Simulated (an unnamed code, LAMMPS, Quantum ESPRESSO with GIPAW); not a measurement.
# What 29Si and 17O NMR sees in a model silicate glass

The model is a silicate glass of 40 atoms, Si8Ca8O24, relaxed by DFT.

```xyz
40
Lattice="7.9842 0.2739 0.1740 0.2739 8.7133 0.1925 0.1740 0.1925 8.2019" Properties=species:S:1:pos:R:3 pbc="T T T"
Si    1.2732    1.9007    3.3732
Si    5.5898    1.3515    7.0917
Si    3.4108    5.9486    6.4972
Si    6.1961    1.3047    3.9936
Si    7.1585    4.1720    7.3003
Si    2.3323    7.2222    0.9301
Si    5.5595    3.8287    2.6297
Si    6.1520    5.7091    4.9554
Ca    1.1108    5.4875    3.8536
Ca    3.9282    1.3566    1.4678
Ca    3.7856    7.9542    4.1933
Ca    7.7752    1.6054    0.9259
Ca    2.4101    2.5099    6.0112
Ca    8.0706    7.6649    6.8882
Ca    5.4771    6.7301    1.1007
Ca    2.1211    4.0334    0.7457
O     1.3004    3.3429    4.1004
O     6.9588    5.6956    7.8868
O     7.3211    6.8072    4.8919
O     5.3782    2.7293    3.8802
O     7.7602    1.3793    3.4704
O     0.6735    3.2780    7.3760
O     3.9960    1.4219    7.2530
O     1.5977    5.9966    1.7265
O     6.2239    0.9078    5.6125
O     6.2303    2.7870    7.6348
O     1.4570    8.3680    8.3557
O     5.6337    8.9755    3.2734
O     3.2638    4.3967    6.7901
O     4.2044    3.7755    1.7416
O     2.2438    0.9574    4.2842
O     6.9356    3.5580    1.8684
O     4.8126    6.3798    5.6803
O     6.4921    8.9253    8.3078
O     2.2388    6.6221    5.5723
O     3.5547    6.6901    7.9871
O     1.7550    1.9800    1.8038
O     6.7195    4.3655    5.6859
O     3.4820    7.8666    1.9148
O     5.6245    5.3639    3.3960
```

Atoms are numbered through the whole cell, in this order.

```
atom       surroundings    further  mean bond (Å)  bridge angle (°)
 Si1                 Q1  next 1 Si          1.647               147
 Si2                 Q2  next 2 Si          1.648               145
 Si3                 Q2  next 2 Si          1.643               139
 Si4                 Q3  next 3 Si          1.646               138
 Si5                 Q2  next 2 Si          1.668               138
 Si6                 Q1  next 1 Si          1.653               137
 Si7                 Q2  next 2 Si          1.652               126
 Si8                 Q3  next 3 Si          1.646               132
 O17  non-bridging Si-O  near 2 Ca          1.615                 -
 O18  non-bridging Si-O  near 2 Ca          1.645                 -
 O19  non-bridging Si-O  near 2 Ca          1.605                 -
 O20   bridging Si-O-Si          -          1.661               124
 O21   bridging Si-O-Si  near 1 Ca          1.674               147
 O22  non-bridging Si-O  near 3 Ca          1.641                 -
 O23  non-bridging Si-O  near 2 Ca          1.604                 -
 O24  non-bridging Si-O  near 2 Ca          1.636                 -
 O25   bridging Si-O-Si  near 1 Ca          1.668               142
 O26   bridging Si-O-Si  near 1 Ca          1.682               148
 O27  non-bridging Si-O  near 2 Ca          1.616                 -
 O28  non-bridging Si-O  near 2 Ca          1.618                 -
 O29  non-bridging Si-O  near 2 Ca          1.586                 -
 O30  non-bridging Si-O  near 2 Ca          1.621                 -
 O31  non-bridging Si-O  near 2 Ca          1.632                 -
 O32  non-bridging Si-O  near 1 Ca          1.596                 -
 O33   bridging Si-O-Si  near 1 Ca          1.671               141
 O34  non-bridging Si-O  near 4 Ca          1.656                 -
 O35  non-bridging Si-O  near 3 Ca          1.638                 -
 O36   bridging Si-O-Si  near 2 Ca          1.692               137
 O37  non-bridging Si-O  near 3 Ca          1.644                 -
 O38   bridging Si-O-Si          -          1.658               128
 O39  non-bridging Si-O  near 3 Ca          1.645                 -
 O40   bridging Si-O-Si  near 1 Ca          1.700               128
```

**Question.** What NMR parameters does DFT with PBE give for these sites (GIPAW shieldings, PAW field gradients)?

Reference lines, from the same functional and files: 29Si: δ = (307.6 − σ) / 1.246, zero at TMS, fitted to 11 measured sites in Al2Si2O5(OH)4, Al2SiO5, BaSiO3, Li2Si2O5, LiAlSi2O6, Mg3Si4O10(OH)2, Na2Si2O5, SiO2 and SrLi2SiO4 and others, with a scatter of 1.4 ppm (standard error over the points kept). Those crystals were relaxed in atoms and cell by the unnamed code on the PAW set used for this model (soft_1). The σ that goes into the line is σ_iso plus the shape term of a spherical sample, 7.7 ppm here. No line is used for 43Ca: fewer than four measured compounds were at hand. The silicon line rests on four-coordinate oxides alone.

σ_iso holds no macroscopic shape term. C_Q is for 17O.

```csv
atom,σ_iso (ppm),span (ppm),δ_iso (ppm),C_Q (MHz),η_Q
Si1,412.0,50.1,-89.9,-,-
Si2,408.2,89.2,-86.9,-,-
Si3,410.6,105.7,-88.8,-,-
Si4,411.9,64.2,-89.9,-,-
Si5,414.2,97.3,-91.7,-,-
Si6,403.1,117.9,-82.8,-,-
Si7,404.2,137.2,-83.7,-,-
Si8,406.5,73.4,-85.5,-,-
O17,88.1,-,-,-3.05,0.20
O18,73.1,-,-,-4.26,0.66
O19,71.8,-,-,-3.05,0.40
O20,159.5,-,-,-4.89,0.62
O21,179.7,-,-,-5.89,0.36
O22,101.7,-,-,-3.72,0.17
O23,108.1,-,-,-3.05,0.78
O24,75.9,-,-,-3.00,0.40
O25,184.4,-,-,-5.49,0.36
O26,154.1,-,-,-6.38,0.17
O27,119.0,-,-,-3.33,0.47
O28,102.7,-,-,-2.98,0.53
O29,103.6,-,-,-2.82,0.47
O30,109.5,-,-,-3.14,0.79
O31,79.6,-,-,-2.71,0.43
O32,85.2,-,-,-3.04,0.56
O33,165.9,-,-,-5.37,0.40
O34,94.3,-,-,-2.75,0.27
O35,104.5,-,-,-2.67,0.55
O36,163.1,-,-,-4.72,0.68
O37,77.0,-,-,-3.30,0.19
O38,156.5,-,-,-5.71,0.30
O39,85.6,-,-,-2.84,0.10
O40,173.4,-,-,-4.78,0.81
```

The mean 29Si shift doesn't fall clearly at every step from Q1 to Q3 here (-1.4 and +0.1 ppm per bridge), as the usual order would have it; the classes hold few atoms. Non-bridging oxygens have smaller couplings than bridging ones (mean P_Q 3.2 against 5.6 MHz), as their bonds to the modifiers are more ionic. The shares of structural units belong to this one small cell, cooled at 50 K/ps, and are not those of a real glass. In tests on four oxide crystals this set-up gave field gradients 4 to 9 % above those of a second PAW code at oxygen, and 6 % below at Al in corundum. Semilocal functionals place the empty d states of Ca too low, which deshields neighbouring O and F too much. The response used a single k-point, (¼, ¼, ¼). In tests on three oxide cells of about 25 atoms that left errors of 1 to 3.5 ppm on Si and Al, under 1 ppm on B, Li and H and 5 to 12 ppm on O (r.m.s., against a shifted 2×2×2 mesh); other nuclei were not tested. Spans missed by up to 10 ppm on Si and Al and by tens of ppm on O, so none are given for anions.

Wall times in the study that this comes from, which may hold more runs than are used here (PBE, CaSiO3, 40 atoms), on shared hosts:

| program | run | k-mesh | cutoff | hardware | wall time |
| --- | --- | --- | --- | --- | --- |
| unnamed code | SCF and fields at the nuclei | 2×2×2 | 420 eV | 4 threads of Arm Neoverse V1 | 31 s |

Each time is that of one step. Some steps read the files of earlier runs, which need not all be listed here.

[Logs are printed without paths, hosts, clocks, repeated set-up lines and the standing remarks that a program may print on its own settings, such as how far it seeks lower states.]

[Hosts, paths, dates, database ids (printed as entryN), source tags and the programs' standing remarks are cut or masked in the printed files.]

[Where a shifted k mesh is named, it is that of the shielding runs; field gradients and relaxations by the unnamed code can have run on the unshifted mesh.]

[This study's Quantum ESPRESSO runs used a patched development version (8.0dev).]
